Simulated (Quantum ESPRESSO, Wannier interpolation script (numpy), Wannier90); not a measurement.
# 2H SnSSe monolayer: intrinsic spin Hall effect, part 3 of 3

Aim: the intrinsic spin Hall conductivity of 2H SnSSe monolayer and its change with filling.

Quantum ESPRESSO and Wannier90; PBE, plane waves, spinors with spin–orbit coupling; Wannier interpolation.

So far. Step 3 (Relaxation): Over 10 geometries the lattice constant goes from 3.509 to 3.669 Å and the thickness between the outer atoms from 3.45 to 3.35 Å; the total force ends at 0.0021 eV/Å. Step 4 (The state with spin–orbit coupling): The run, held to time reversal, converged; its Fermi energy lies at -0.20 eV on this program's zero.

### 10. Berry-phase sums

Level of this step: Wannier interpolation of PBE plane-wave DFT on spinors with spin-orbit coupling, PseudoDojo norm-conserving fully relativistic potentials; rigid bands, intrinsic parts (Wannier interpolation script (numpy)).

The spin Berry curvature peaks sharply where spin–orbit coupling splits states near the Fermi energy, so the sum is repeated on finer meshes, and a temperature smooths the occupation step.

A script takes Wannier90's subspace and gauge as they are, with no iterations of its own, and reads the exact spin matrices. Pairs of states closer than 0.02 eV are damped in the spin and orbital sums (the key broadening serves the optics alone). Meshes are rounded to multiples of the Wannier mesh, and the results are averaged over the point group, which imposes its zeros and equalities. The cell holds 16.2 Å along the normal, vacuum included. Logs give S/cm of that cell; tables and results give the sheet's conductance, and components with a current or field along the normal have no meaning.

Input file berry.in:

```
seed = w
model = wannier90
reduce_mesh = true
fermi_energy = -0.14264
temperature = 100
threads = 4
meshes = 52 52 1  108 108 1  164 164 1
outer_window = -14.62 17.57
frozen_window = -14.62 2.91
broadening = 0.1
plane = -0.5 -0.5 -0.0  1 0 0  0 1 0
plane_points = 61
filled_bands = 16
```

Launch:

```bash
$ python berry.py berry.in
```

The log of the run:

```text
Wannier interpolation of Berry-phase quantities

 bands 81, functions 24, k-points 16 (4 4 1), neighbours 8
 states in the outer window: 64 to 78; frozen: 18 to 20
 subspace: Omega_I = 27.5069 A^2 [...]; least singular value of the projections 5.12e-01; [...]; share on the trial orbitals 0.9461
 total spread 41.8315 A^2
   n      centre (A)                     spread (A^2)
   1    0.0000    0.0000    8.1822     1.8451
   2    0.0000    0.0000    8.1822     1.8451
   3    0.0000    0.0000    8.1895     2.1632
   4    0.0000    0.0000    8.1895     2.1632
   5    0.0000    0.2451    8.1527     2.6032
   6    0.0000    0.2451    8.1527     2.6032
[...]
sums are averaged over 12 operations of the point group (6 with time reversal)
 model ready after 0 s

 anomalous Hall conductivity at the Fermi level (S/cm)
   mesh            T = 0: yz          zx          xy    |  T: yz          zx          xy       seconds   points summed
   52   52    1          0.0         0.0         0.0  |         0.0         0.0         0.0       0.9      2704
  108  108    1          0.0         0.0         0.0  |         0.0         0.0         0.0       0.4      1200
  164  164    1          0.0         0.0         0.0  |         0.0         0.0         0.0       0.9      2576
 mesh 52 52 1: spin Hall z:xy x:yz y:zx      52.5       2.2       2.4; orbital    -137.5    -246.1    -235.0; Nernst   0.000   0.000   0.000
 mesh 108 108 1: spin Hall z:xy x:yz y:zx      56.5       2.2       2.6; orbital    -137.0    -245.9    -234.0; Nernst   0.000   0.000   0.000
 mesh 164 164 1: spin Hall z:xy x:yz y:zx      53.7       2.2       2.5; orbital    -137.0    -245.9    -233.9; Nernst   0.000   0.000   0.000
 largest part removed by the averaging on the shifted mesh 52 52 1 (noise of model and mesh): ahc 0, shc 3, ohc 2

 at the Fermi level, T = 100 K: states below 16.041, density of states 0.648 /eV a cell
[...]
plasma energies xx yy zz (eV):    0.826    0.826    0.000
[...]
spin Hall conductivity ((hbar/e) S/cm); rows current, columns field
   x        21.0        0.0        0.0
             0.0      -21.0        2.2
             0.0       -2.5        0.0
   y         0.0      -21.0       -2.2
           -21.0        0.0        0.0
             2.5        0.0        0.0
   z         0.0       53.7        0.0
           -53.7        0.0        0.0
             0.0        0.0        0.0
 orbital (atom-centred) Hall conductivity ((hbar/e) S/cm); rows current, columns field
   x        -0.5        0.0        0.0
             0.0        0.5     -245.9
             0.0      233.9        0.0
   y         0.0        0.5      245.9
             0.5        0.0        0.0
          -233.9        0.0        0.0
   z         0.0     -137.0        0.0
           137.0        0.0        0.0
             0.0        0.0        0.0
 Berry curvature dipole D_ab:   0.0000  -0.0003   0.0000   0.0003   0.0000   0.0000   0.0000   0.0000   0.0000

[...]
curvature map on 61 x 61 points: largest |Omega| x y z (A^2)        1.7        1.5        4.0

 hybrid Wannier centres of the lowest 16 bands of the model
   normal  place   least direct gap (eV)   Z2
   b3      0.0          0.487                  0

 done after 5 s
```

It took 5 s on 4 threads of Arm Neoverse V1, shared host; peak memory 0.12 GiB; 11 s of CPU time.

The coarse mesh showed a gap, so the Fermi energy was left as typed; on the dense mesh the bands cross it and the electron count is off, so these sums are not taken as properties.

This step gave:

* least singular value of the projections: 0.5115
* miss along the path near the Fermi energy, r.m.s.: 0.0114 eV
* miss along the path near the Fermi energy, largest: 0.0367 eV

### 11. Spin Hall conductivity by postw90

postw90 gives one component by its own formula, as a check of size and sign.

Input file w.win:

```
(the same file with)
berry = true
berry_task = shc
shc_method = qiao
berry_kmesh = 48 48 1
shc_alpha = 1
shc_beta = 2
shc_gamma = 3
kubo_adpt_smr = false
kubo_smr_fixed_en_width = 0.05
fermi_energy_min = -1.1426
fermi_energy_max = 0.8574
fermi_energy_step = 0.1
```

Launch:

```bash
$ OMP_NUM_THREADS=1 mpirun -n 4 postw90.x w > shc.out
```

The log of the run:

```text
[excerpt: banners, tables of k-points and intermediate centres left out]
                                    SYSTEM
                                    ------
                              Lattice Vectors (Ang)
                    a_1     3.669213   0.000000   0.000000
                    a_2    -1.834606   3.177632   0.000000
                    a_3     0.000000   0.000000  16.250000
                   Unit Cell Volume:     189.46536  (Ang^3)
                        Reciprocal-Space Vectors (Ang^-1)
                    b_1     1.712407   0.988659  -0.000000
                    b_2     0.000000   1.977317   0.000000
                    b_3     0.000000  -0.000000   0.386658
 *----------------------------------------------------------------------------*
 |   Site       Fractional Coordinate          Cartesian Coordinate (Ang)     |
 +----------------------------------------------------------------------------+
 | sn   1   0.00000   0.00000   0.50336   |    0.00000   0.00000   8.17956    |
 | s    1   0.33333   0.66667   0.60147   |   -0.00000   2.11842   9.77386    |
 | se   1   0.33333   0.66667   0.39517   |   -0.00000   2.11842   6.42159    |
 *----------------------------------------------------------------------------*
 *-------------------------------- POSTW90 -----------------------------------*
 |  Number of Wannier Functions               :                24             |
 |  Number of electrons per state             :                 1             |
 |  Scissor shift applied to conduction bands :             0.000             |
 |  Number of valence bands                   :       not defined             |
 |  Fermi energy     :      21 steps from   -1.143 to    0.857 eV             |
 |  Output verbosity (1=low, 5=high)          :                 1             |
[... cut ...]
 | Completeness relation is fully satisfied [Eq. (B1), PRB 56, 12847 (1997)]  |
 +----------------------------------------------------------------------------+
 |                  b_k Vectors (Ang^-1) and Weights (Ang^2)                  |
 |                  ----------------------------------------                  |
 |            No.         b_k(x)      b_k(y)      b_k(z)        w_b           |
 |            ---        --------------------------------     --------        |
 +----------------------------------------------------------------------------+
 |                           b_k Directions (Ang^-1)                          |
 |                           -----------------------                          |
 |            No.           x           y           z                         |
 |            ---        --------------------------------                     |
 +----------------------------------------------------------------------------+
 Reading restart information from file w.chk :
 written on   at 00:31:01 ... done
 Reading overlaps from w.mmn in get_AA_R
 Computed and read Wannier centres different. This can happen for guiding_centres=T
 Reading spin matrices from w.spn in get_SS_R : Created
 Reading spin matrices from w.spn in get_SHC_R : Created
 Reading overlaps from w.mmn in get_SHC_R
 Properties calculated in module  b e r r y
   * Spin Hall Conductivity
     Qiao's SHC (Phys.Rev.B 98.214402)
     Fermi energy scan
 Calculation started
   k-points       wall      diff
 Interpolation grid: 48 48 1
 Using fixed smearing
       fixed smearing width    0.050 eV
 Output data files related to Spin Hall conductivity:
   * w-shc-fermiscan.dat
 All done: postw90 exiting
```

T = 0 K, mesh [48, 48, 1]. The spin Hall conductivity, z:xy by shift of the Fermi energy, zero at the Fermi energy typed for the model:

```csv
shift of the Fermi energy (eV),"spin Hall conductivity, z:xy ((hbar/e) e²/h)"
-1.000,0.461
-0.900,0.652
-0.800,0.523
-0.700,0.387
-0.600,0.463
-0.500,0.489
-0.400,0.551
-0.300,0.677
-0.200,0.434
-0.100,0.072
0.000,0.071
0.100,0.13
0.200,0.095
0.300,0.089
0.400,0.089
0.500,0.032
0.600,0.13
0.700,-0.142
0.800,-0.167
0.900,-0.02
1.000,0.25
```

The scan is centred on the Fermi energy typed for the model. At zero temperature and on this coarse mesh it is a rough check.

### 12. Summary of results

```json
{"Hall conductivities": "none obtained"}
```

**Reading.** No Hall value is taken from this chain: the electron count at the typed Fermi energy is off, as told above.

[Logs and program files are shortened in this print: banners, set-up blocks, solver, clock and traceback lines can be left out without a mark of their own.]

[Logs are printed without paths, hosts, clocks, repeated set-up lines and the standing remarks that a program may print on its own settings, such as how far it seeks lower states.]

[Hosts, paths, dates, database ids (printed as entryN), source tags and the programs' standing remarks are cut or masked in the printed files.]

[Where a cell is said to come from a database of computed structures, the database is the Materials Project.]

[Lattice constants of own cells that a recipe calls measured were typed without a cited source.]

[This study's Quantum ESPRESSO runs used version 7.5.]
